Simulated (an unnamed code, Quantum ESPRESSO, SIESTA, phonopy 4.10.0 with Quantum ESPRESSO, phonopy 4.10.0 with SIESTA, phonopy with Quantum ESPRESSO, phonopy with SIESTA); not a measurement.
**BaSc (Pm-3m): converging finite-displacement phonons**

Aim: how the phonons of BaSc (Pm-3m) from displaced cells move with one setting.

Calculated with Quantum ESPRESSO 7.5; DFT PBE, plane waves, GBRV ultrasoft pseudopotentials (first level).

The structure was built from a prototype and need not be the compound's stable phase.

## 1. The structure

It takes space group Pm-3m (No. 221, cubic). Conventional cell: a = 4.373 Å, b = 4.373 Å, c = 4.373 Å, α = 90.00°, β = 90.00°, γ = 90.00°. Ba has 8 Sc at 3.79 Å nearest. Nearest to Sc lie 8 Ba at 3.79 Å. Farther neighbours are not listed.

## 2. A probe with smearing

A cheap run with smearing and empty bands tells whether the crystal has a gap, which sets the smearing width and the k meshes later on.

This step: DFT PBE, scalar-relativistic, plane waves, PAW; PAW set soft_1 (unnamed code).

Contents of input.yaml:

```yaml
crystal:
  lattice:
    - [4.37255646, 0.0, 0.0]
    - [0.0, 4.37255646, 0.0]
    - [0.0, 0.0, 4.37255646]
  atoms:
    - { symbol: Ba, position: [0.0, 0.0, 0.0] }
    - { symbol: Sc, position: [0.5, 0.5, 0.5] }
kpoints:
  mp_grid: { grid: [4, 4, 4] }
hamiltonian:
  xc: pbe
  pseudopotentials: { kind: paw, paw: { folder: soft_1 } }
scf:
  occupations: { method: gaussian, width: 0.1 }
output:
  forces: true
  stress: true
  eigenvalues: true
```

Command:

```sh
$ dft run input.yaml --threads 2 --pin off --max-ram 5120MiB --backend cpu --events-out ev --progress --plain --runs-dir out
```

Numbers of over 12 decimals in the logs are rounded to 6 here.

Log:

```text
Engine: dft, x86_64-unknown-linux-gnu
Pseudopotentials: kind: paw
Pseudopotential: Ba, paw, valence charge 10, recommended cutoff 420 eV (normal), soft_1/Ba.paw
Pseudopotential: Sc, paw, valence charge 11, recommended cutoff 420 eV (normal), soft_1/Sc.paw
Functional definition: PBE
  parameter kappa = 0.804
  parameter beta = 0.066725
  exchange = pbe_x(kappa = kappa, mu = beta*pi^2/3)
  correlation = pbe_c(beta = beta)
Crystal: 2 atoms, lattice volume = 83.600 Å³
Basis set: ecut = 420 eV, 1647 PW (Γ), exchange–correlation on 60×60×60 points (8 copies of the dense FFT grid, shifted against one another)
Bands: 15, of which v1, the nominal top of the filled ones, is band 11 counted from 1 (10 counted from 0)
Symmetry: 48 space group operations
Space group: Pm-3m (ITA 221), of the structure as read, at distance tolerance 4.4e-5 Å
k-points: 10 of 64
[...]
E_aug_tail   = 0.000043  (compensation charges beyond the density's cutoff)
  E_ewald      = -1322.986211
  E_smearing   = -0.035214  (= −TS)
  E_closure    = -0.000000  (closes the sum)
  Σ components = -8084.540954   (vs F -8084.540954, Δ=0.00e0)
--- Forces (eV/Å), atoms counted from 1 ---
  atom   1  Ba    -0.00000000     0.00000000    -0.00000000
  atom   2  Sc     0.00000000    -0.00000000    -0.00000000
  max |Σ_I F_I| component: 6.15e-30 eV/Å
--- Stress (GPa, compression-positive) ---
       -1.152421      -0.000000       0.000000
        0.000000      -1.152421       0.000000
        0.000000       0.000000      -1.152421
  P = ⅓ Tr σ = -1.1524 GPa (-11.524 kbar)
--- Band table (eV; the first three rows and the last of 10) ---
  k-point 0: bands = [... 7 lower, -5.9967, 3.4433, 6.2600, 6.2600, 8.0441, 8.0441, 8.0441, 9.7021]
  k-point 1: bands = [... 7 lower, -5.9829, 4.1349, 6.5066, 6.5840, 7.9824, 7.9824, 8.1428, 9.1201]
  k-point 2: bands = [... 7 lower, -5.9689, 5.6727, 5.7289, 7.1462, 7.9615, 7.9615, 8.2516, 8.3074]
  k-point 9: bands = [... 7 lower, -6.2528, 6.6929, 6.6929, 6.6929, 7.5650, 7.5650, 7.5650, 8.6014]
[key lines of the parts left out:]
SCF converged after 10 iterations
Free energy (F): -8084.540954 eV
Fermi energy:    6.984801 eV
```

Run time: 1.2 s. Hardware: 2 threads of Intel Xeon at 2.70GHz, shared host; peak memory 0.35 GiB; 1.5 s of CPU time.

Worked out from the results:

```yaml
pressure: -1.152 GPa
volume_per_atom: 41.80 Å³
gap_on_the_k_mesh: 0 eV
```

No gap opens on this mesh, so smearing is kept; the start stands at -1.2 GPa.

## 3. The level's own cell, Quantum ESPRESSO PBE

A level has its own equilibrium cell, which is sought here; levels that aren't relaxed below take the first one's cell. Plane waves with GBRV ultrasoft potentials: the basis doesn't move with the atoms and converges with the cutoff.

This step: DFT PBE, plane waves, GBRV ultrasoft pseudopotentials (Quantum ESPRESSO 7.5).

Contents of relax.py:

```python
import os
import numpy as np
from ase.io import read, write
from ase.calculators.espresso import Espresso, EspressoProfile
from ase.constraints import FixSymmetry
from ase.optimize import BFGS
from ase.filters import FrechetCellFilter

def calculator(label):
    return Espresso(profile=EspressoProfile(command='mpirun -n 2 pw.x -nk 2', pseudo_dir=os.path.abspath('pseudo')), directory=label,
                    pseudopotentials={'Ba': 'Ba.upf', 'Sc': 'Sc.upf'}, kpts=(10, 10, 10),
                    input_data=dict(ecutwfc=54.0, ecutrho=324.0, occupations='smearing', smearing='fd', degauss=0.00735, conv_thr=1e-10,
                                    mixing_beta=0.7, electron_maxstep=200, tprnfor=True, tstress=True))

atoms = read('POSCAR')
atoms.set_constraint(FixSymmetry(atoms, symprec=1e-3))
atoms.calc = calculator('relax')
opt = BFGS(FrechetCellFilter(atoms), trajectory='relax.traj')
if not opt.run(fmax=0.002, steps=80):
    raise RuntimeError('relaxation not converged')
print('cell', atoms.cell.cellpar().round(4), 'volume per atom', round(atoms.get_volume() / len(atoms), 4))
```

Contents of POSCAR:

```
Ba Sc
 1.0000000000000000
     4.3725564600000002    0.0000000000000000    0.0000000000000000
     0.0000000000000000    4.3725564600000002    0.0000000000000000
     0.0000000000000000    0.0000000000000000    4.3725564600000002
 Ba  Sc 
   1   1
Direct
  0.0000000000000000  0.0000000000000000  0.0000000000000000
  0.4999999999999999  0.4999999999999999  0.4999999999999999
```

Command:

```sh
$ python relax.py
```

Log:

```text
[clock times left out]
Step          Energy          fmax
BFGS:    0    -2238.660904        0.327718
BFGS:    1    -2238.665248        0.299167
BFGS:    2    -2238.685874        0.014835
BFGS:    3    -2238.685959        0.000959
cell [ 4.2616  4.2616  4.2616 90.     90.     90.    ] volume per atom 38.6972
```

The steps of the relaxation:

| step | energy less that of the first step (eV) | volume (Å³) |
| --- | --- | --- |
| 1 | 0.0000 | 83.60 |
| 2 | -0.0043 | 83.01 |
| 3 | -0.0250 | 77.13 |
| 4 | -0.0251 | 77.39 |

```csv
"conventional cell, symmetrised",before,after,change
a (Å),4.373,4.262,-2.5 %
b (Å),4.373,4.262,-2.5 %
c (Å),4.373,4.262,-2.5 %
volume (Å³/atom),41.80,38.70,-7.4 %
```

Final coordinates:

```cif
data_structure
_symmetry_space_group_name_H-M 'P 1'
_symmetry_Int_Tables_number 1
_cell_length_a 4.2616
_cell_length_b 4.2616
_cell_length_c 4.2616
_cell_angle_alpha 90.000
_cell_angle_beta 90.000
_cell_angle_gamma 90.000
_cell_volume 77.39
loop_
_atom_site_label
_atom_site_type_symbol
_atom_site_fract_x
_atom_site_fract_y
_atom_site_fract_z
_atom_site_occupancy
Ba1 Ba 0.00000 0.00000 0.00000 1
Sc2 Sc 0.50000 0.50000 0.50000 1
```

Numbers from this step:

```yaml
volume_per_atom: 38.70 Å³
```

The cutoff is raised for this step, since the stress converges more slowly than the forces and a low one would shrink the cell.

## 4. Displaced cells, Quantum ESPRESSO PBE (own cell)

At the zone centre all cells move alike, so single atoms of the unit cell are moved, by 0.02 Å along the few directions that symmetry leaves unlike. A plane-wave run of another program serves as the yardstick of the series.

Contents of forces.py:

```python
import os
import numpy as np
from ase.io import read, write
from ase.calculators.espresso import Espresso, EspressoProfile
from glob import glob

def calculator(label):
    return Espresso(profile=EspressoProfile(command='mpirun -n 2 pw.x -nk 2', pseudo_dir=os.path.abspath('pseudo')), directory=label,
                    pseudopotentials={'Ba': 'Ba.upf', 'Sc': 'Sc.upf'}, kpts=(10, 10, 10),
                    input_data=dict(ecutwfc=40.0, ecutrho=240.0, occupations='smearing', smearing='fd', degauss=0.00735, conv_thr=1e-10,
                                    mixing_beta=0.7, electron_maxstep=200, tprnfor=True, tstress=False))

forces = []
for name in sorted(glob('POSCAR-*')):
    atoms = read(name, format='vasp')
    atoms.calc = calculator(name.replace('POSCAR', 'disp'))
    forces.append(atoms.get_forces())
    print(name, 'energy', round(atoms.get_potential_energy(), 6), 'eV  largest force', round(float(abs(forces[-1]).max()), 5), 'eV/A', flush=True)
np.save('forces.npy', np.array(forces))
```

Contents of POSCAR:

```
Ba Sc
 1.0000000000000000
     4.2615718999999999    0.0000000000000000    0.0000000000000000
     0.0000000000000000    4.2615718999999999    0.0000000000000000
     0.0000000000000000    0.0000000000000000    4.2615718999999999
 Ba  Sc 
   1   1
Direct
  0.0000000000000000  0.0000000000000000  0.0000000000000000
  0.5000000000000000  0.5000000000000000  0.5000000000000000
```

Contents of displace.py:

```python
import phonopy
from phonopy.interface.calculator import read_crystal_structure, write_supercells_with_displacements

cell, info = read_crystal_structure('POSCAR', interface_mode='vasp')
ph = phonopy.Phonopy(cell, supercell_matrix=[1, 1, 1], primitive_matrix='P')
ph.generate_displacements(distance=0.02)
write_supercells_with_displacements('vasp', ph.supercell, ph.supercells_with_displacements)
ph.save('phonopy_disp.yaml')
print(len(ph.supercells_with_displacements), 'displaced supercells of', len(ph.supercell), 'atoms')
```

Command:

```sh
$ python displace.py
$ python forces.py
```

Log:

```text
POSCAR-001 energy -2238.678866 eV  largest force 0.04763 eV/A
POSCAR-002 energy -2238.678868 eV  largest force 0.04757 eV/A
```

The largest force component is 0.048 eV/Å. The forces are taken at 40 Ry, well under the cutoff of the relaxation, so they carry a larger basis error.

## 5. Force constants by phonopy, Quantum ESPRESSO PBE (own cell)

Forces over shifts give the constants, symmetry fills in the rest, and the drift of the forces is removed so that the acoustic modes vanish at Γ.

Contents of phonons.py:

```python
import numpy as np
import phonopy

ph = phonopy.load('phonopy_disp.yaml', produce_fc=False, is_nac=False)
f = np.load('forces.npy')
ph.forces = f - f.mean(axis=1, keepdims=True)
ph.produce_force_constants()
ph.symmetrize_force_constants()
ph.run_qpoints([[0, 0, 0]])
print('THz', np.round(ph.qpoints.frequencies[0], 3))
ph.set_irreps([0, 0, 0], degeneracy_tolerance=0.05)
ph.show_irreps()
```

Command:

```sh
$ python phonons.py
```

Log:

```text
THz [-0.    -0.     0.     4.144  4.144  4.144]

-------------------------------
  Irreducible representations
-------------------------------
q-point: [0. 0. 0.]
Point group: m-3m
Point group at q-point: m-3m

Original rotation matrices:

     1         2         3         4         5         6
 --------  --------  --------  --------  --------  --------
  1  0  0  -1  0  0   0 -1  0   0  1  0  -1  0  0   1  0  0
  0  1  0   0 -1  0   1  0  0  -1  0  0   0 -1  0   0  1  0
  0  0  1   0  0 -1   0  0  1   0  0 -1   0  0  1   0  0 -1

     7         8         9        10        11        12
 --------  --------  --------  --------  --------  --------
  0  1  0   0 -1  0   1  0  0  -1  0  0   0 -1  0   0  1  0
 -1  0  0   1  0  0   0 -1  0   0  1  0  -1  0  0   1  0  0
  0  0  1   0  0 -1   0  0 -1   0  0  1   0  0 -1   0  0  1

    13        14        15        16        17        18
 --------  --------  --------  --------  --------  --------
 -1  0  0   1  0  0   0  1  0   0 -1  0   0  0  1   0  0 -1
  0  1  0   0 -1  0   1  0  0  -1  0  0   1  0  0  -1  0  0
  0  0 -1   0  0  1   0  0 -1   0  0  1   0  1  0   0 -1  0

    19        20        21        22        23        24
 --------  --------  --------  --------  --------  --------
  0  0  1   0  0 -1   0  0  1   0  0 -1   0  0  1   0  0 -1
  0 -1  0   0  1  0  -1  0  0   1  0  0   0  1  0   0 -1  0
  1  0  0  -1  0  0   0 -1  0   0  1  0  -1  0  0   1  0  0

    25        26        27        28        29        30
 --------  --------  --------  --------  --------  --------
  0  0 -1   0  0  1   0  0 -1   0  0  1   0  0 -1   0  0  1
  1  0  0  -1  0  0   0 -1  0   0  1  0  -1  0  0   1  0  0
  0 -1  0   0  1  0  -1  0  0   1  0  0   0  1  0   0 -1  0

    31        32        33        34        35        36
 --------  --------  --------  --------  --------  --------
  0  0 -1   0  0  1   0  1  0   0 -1  0   1  0  0  -1  0  0
[...]
37        38        39        40        41        42
 --------  --------  --------  --------  --------  --------
[...]
43        44        45        46        47        48
 --------  --------  --------  --------  --------  --------
[...]
Transformation matrix:

 1.000  0.000  0.000
 0.000  1.000  0.000
 0.000  0.000  1.000

Rotation matrices after transformation matrix:

     E         i        C4        S4       C4^2       sgh
 --------  --------  --------  --------  --------  --------
[...]
C4        S4       C4^2       sgh       C2        sgd
 --------  --------  --------  --------  --------  --------
[...]
C4^2       sgh       C2        sgd       C3        S6
 --------  --------  --------  --------  --------  --------
[...]
C2        sgd       C3        S6        C4        S4
 --------  --------  --------  --------  --------  --------
[...]
C3        S6        C2        sgd       C3        S6
 --------  --------  --------  --------  --------  --------
[...]
C4        S4        C3        S6        C4        S4
 --------  --------  --------  --------  --------  --------
[...]
0  1  0   0 -1  0   0  0  1   0  0 -1   0  0  1   0  0 -1
  1  0  0  -1  0  0   1  0  0  -1  0  0   0 -1  0   0  1  0

    C3        S6        C2        sgd       C3        S6
 --------  --------  --------  --------  --------  --------
  0 -1  0   0  1  0  -1  0  0   1  0  0   0 -1  0   0  1  0
  0  0  1   0  0 -1   0  0  1   0  0 -1   0  0 -1   0  0  1
 -1  0  0   1  0  0   0  1  0   0 -1  0   1  0  0  -1  0  0

    C2        sgd       C3        S6        C4        S4
 --------  --------  --------  --------  --------  --------
 -1  0  0   1  0  0   0  1  0   0 -1  0   1  0  0  -1  0  0
  0  0 -1   0  0  1   0  0 -1   0  0  1   0  0 -1   0  0  1
  0 -1  0   0  1  0  -1  0  0   1  0  0   0  1  0   0 -1  0

Character table:

  1 (  -0.000): T1u
    ( 3,   0.0) ( 3, 180.0) ( 1,   0.0) ( 1, 180.0) ( 1, 180.0) ( 1,   0.0)
    ( 1,   0.0) ( 1, 180.0) ( 1, 180.0) ( 1,   0.0) ( 1, 180.0) ( 1,   0.0)
    ( 1, 180.0) ( 1,   0.0) ( 1, 180.0) ( 1,   0.0) ( 0,   0.0) ( 0,   0.0)
    ( 1, 180.0) ( 1,   0.0) ( 0,   0.0) ( 0,   0.0) ( 1,   0.0) ( 1, 180.0)
    ( 0,   0.0) ( 0,   0.0) ( 1, 180.0) ( 1,   0.0) ( 0,   0.0) ( 0,   0.0)
    ( 1,   0.0) ( 1, 180.0) ( 0,   0.0) ( 0,   0.0) ( 1,   0.0) ( 1, 180.0)
    ( 0,   0.0) ( 0,   0.0) ( 1, 180.0) ( 1,   0.0) ( 0,   0.0) ( 0,   0.0)
    ( 1, 180.0) ( 1,   0.0) ( 0,   0.0) ( 0,   0.0) ( 1,   0.0) ( 1, 180.0)

  4 (   4.144): T1u
    ( 3,   0.0) ( 3, 180.0) ( 1,   0.0) ( 1, 180.0) ( 1, 180.0) ( 1,   0.0)
    ( 1,   0.0) ( 1, 180.0) ( 1, 180.0) ( 1,   0.0) ( 1, 180.0) ( 1,   0.0)
    ( 1, 180.0) ( 1,   0.0) ( 1, 180.0) ( 1,   0.0) ( 0,   0.0) ( 0,   0.0)
    ( 1, 180.0) ( 1,   0.0) ( 0,   0.0) ( 0,   0.0) ( 1,   0.0) ( 1, 180.0)
    ( 0,   0.0) ( 0,   0.0) ( 1, 180.0) ( 1,   0.0) ( 0,   0.0) ( 0,   0.0)
    ( 1,   0.0) ( 1, 180.0) ( 0,   0.0) ( 0,   0.0) ( 1,   0.0) ( 1, 180.0)
    ( 0,   0.0) ( 0,   0.0) ( 1, 180.0) ( 1,   0.0) ( 0,   0.0) ( 0,   0.0)
    ( 1, 180.0) ( 1,   0.0) ( 0,   0.0) ( 0,   0.0) ( 1,   0.0) ( 1, 180.0)
```

Worked out from the results:

```yaml
highest_optical_zone_centre_mode_no_lo_to_term: 138.2 cm⁻¹
lowest_optical_zone_centre_mode: 138.2 cm⁻¹
```

No LO-TO term; unit eigenvectors of the mass-weighted matrix. Modes at Γ, with each element's share of the kinetic energy:

| mode | frequency (cm⁻¹) | symmetry | Ba % | Sc % |
| --- | --- | --- | --- | --- |
| 1 | 0.0 | T1u | 75 | 25 |
| 2 | 0.0 | T1u | 75 | 25 |
| 3 | 0.0 | T1u | 75 | 25 |
| 4 | 138.2 | T1u | 25 | 75 |
| 5 | 138.2 | T1u | 25 | 75 |
| 6 | 138.2 | T1u | 25 | 75 |

Displacements in mode 6 (138.2 cm⁻¹), the largest set to 1:
```
Ba1  0.00  0.00 -0.33
Sc2  0.00  0.00  1.00
```

The lowest optical mode at Γ lies at 138 cm⁻¹.

## 6. Forces on displaced atoms, shift 0.02 Å

A small shift can drown in the noise of the forces and a large one picks up anharmonic terms, so the shift is scanned. Strictly confined atomic orbitals (SZP) keep the basis small; forces then carry an error of the basis and a ripple from the real-space grid.

This step: DFT PBE, numerical atomic orbitals (SZP), PseudoDojo norm-conserving pseudopotentials converted to PSML (SIESTA 5.4.2).

Contents of forces.py:

```python
import os
import numpy as np
from ase.io import read, write
from ase.units import Rydberg
from ase.calculators.siesta import Siesta
from ase.calculators.siesta.parameters import Species
from glob import glob

def calculator(label):
    return Siesta(label='siesta', directory=label, command='mpirun -n 2 siesta < PREFIX.fdf > PREFIX.out', xc='PBE', basis_set='SZP',
                  energy_shift=0.01 * Rydberg, mesh_cutoff=800 * Rydberg, spin='non-polarized', pseudo_path=os.path.abspath('pseudo'), symlink_pseudos=True,
                  species=[Species(symbol=e, basis_set='SZP', pseudopotential=e + '.psml') for e in ['Ba', 'Sc']],
                  fdf_arguments={'kgrid.MonkhorstPack': ['10 0 0 0.0', '0 10 0 0.0', '0 0 10 0.0'], 'SCF.DM.Tolerance': 1e-6, 'MaxSCFIterations': 200, 'SCF.MustConverge': True,
                                 'ElectronicTemperature': '0.1 eV', 'SCF.Mixer.Weight': 0.2, 'SCF.Mixer.History': 8, 'Diag.ParallelOverK': True,
                                 'Grid.CellSampling': ['0.5 0.5 0.0', '0.5 0.0 0.5', '0.0 0.5 0.5']})

forces = []
for name in sorted(glob('POSCAR-*')):
    atoms = read(name, format='vasp')
    atoms.calc = calculator(name.replace('POSCAR', 'disp'))
    forces.append(atoms.get_forces())
    print(name, 'energy', round(atoms.get_potential_energy(), 6), 'eV  largest force', round(float(abs(forces[-1]).max()), 5), 'eV/A', flush=True)
np.save('forces.npy', np.array(forces))
```

POSCAR is that of step 4.

displace.py is that of step 4.

Command:

```sh
$ python displace.py
$ python forces.py
```

Log:

```text
POSCAR-001 energy -2076.401086 eV  largest force 0.08698 eV/A
POSCAR-002 energy -2076.401091 eV  largest force 0.08706 eV/A
```

The largest force component is 0.087 eV/Å.

## 7. From forces to phonons, shift 0.02 Å

phonons.py is that of step 5.

Command:

```sh
$ python phonons.py
```

Log:

```text
THz [-0.    -0.    -0.     5.603  5.603  5.603]

-------------------------------
  Irreducible representations
-------------------------------
q-point: [0. 0. 0.]
Point group: m-3m
Point group at q-point: m-3m

Original rotation matrices:

     1         2         3         4         5         6
 --------  --------  --------  --------  --------  --------
  1  0  0  -1  0  0   0 -1  0   0  1  0  -1  0  0   1  0  0
  0  1  0   0 -1  0   1  0  0  -1  0  0   0 -1  0   0  1  0
  0  0  1   0  0 -1   0  0  1   0  0 -1   0  0  1   0  0 -1

     7         8         9        10        11        12
 --------  --------  --------  --------  --------  --------
[...]
13        14        15        16        17        18
 --------  --------  --------  --------  --------  --------
[...]
37        38        39        40        41        42
[...]
43        44        45        46        47        48
[...]
Transformation matrix:

 1.000  0.000  0.000
 0.000  1.000  0.000
 0.000  0.000  1.000

[...]
C4        S4       C4^2       sgh       C2        sgd
[...]
C4^2       sgh       C2        sgd       C3        S6
[...]
C2        sgd       C3        S6        C4        S4
[...]
C3        S6        C2        sgd       C3        S6
[...]
C4        S4        C3        S6        C4        S4
[...]
C3        S6        C2        sgd       C3        S6
 --------  --------  --------  --------  --------  --------
[...]
C2        sgd       C3        S6        C4        S4
 --------  --------  --------  --------  --------  --------
[...]
0  0 -1   0  0  1   0  0 -1   0  0  1   0  0 -1   0  0  1
  0 -1  0   0  1  0  -1  0  0   1  0  0   0  1  0   0 -1  0

Character table:

  1 (  -0.000): T1u
    ( 3,   0.0) ( 3, 180.0) ( 1,   0.0) ( 1, 180.0) ( 1, 180.0) ( 1,   0.0)
    ( 1,   0.0) ( 1, 180.0) ( 1, 180.0) ( 1,   0.0) ( 1, 180.0) ( 1,   0.0)
    ( 1, 180.0) ( 1,   0.0) ( 1, 180.0) ( 1,   0.0) ( 0,   0.0) ( 0,   0.0)
[...]
4 (   5.603): T1u
[...]
( 0,   0.0) ( 0,   0.0) ( 1, 180.0) ( 1,   0.0) ( 0,   0.0) ( 0,   0.0)
    ( 1, 180.0) ( 1,   0.0) ( 0,   0.0) ( 0,   0.0) ( 1,   0.0) ( 1, 180.0)
```

The highest optical mode goes from 138 cm⁻¹ in the first run to 187 cm⁻¹ in the same cell.

## 8. The two compared: Quantum ESPRESSO PBE GBRV ultrasoft 40 (own cell) and SIESTA PBE SZP, shift 0.02 A

Both runs label their modes, so like is set beside like.

Worked out from the results:

| Item | Value |
| --- | --- |
| root-mean-square difference | 48.65 cm⁻¹ |
| largest difference | 48.65 cm⁻¹ |

Optical modes, paired by symmetry label. Frequencies side by side, by row:

```
q (reciprocal lattice)  mode  Quantum ESPRESSO PBE GBRV ultrasoft 40 (own cell) (cm⁻¹)  SIESTA PBE SZP, shift 0.02 A (cm⁻¹)
                 0 0 0     4                                                     138.2                                186.9
                 0 0 0     5                                                     138.2                                186.9
                 0 0 0     6                                                     138.2                                186.9
```

The largest difference on the solved modes is 48.6 cm⁻¹, 35 % of the first level's highest frequency, on a mode that goes from 138 to 187 cm⁻¹.

(Continued in part 2 of 3.)

[Host names and launcher messages were left out of these logs when they were recorded.]

[Logs are printed without paths, hosts, clocks, repeated set-up lines and the standing remarks that a program may print on its own settings, such as how far it seeks lower states.]

[Hosts, paths, dates, database ids (printed as entryN), source tags and the programs' standing remarks are cut or masked in the printed files.]
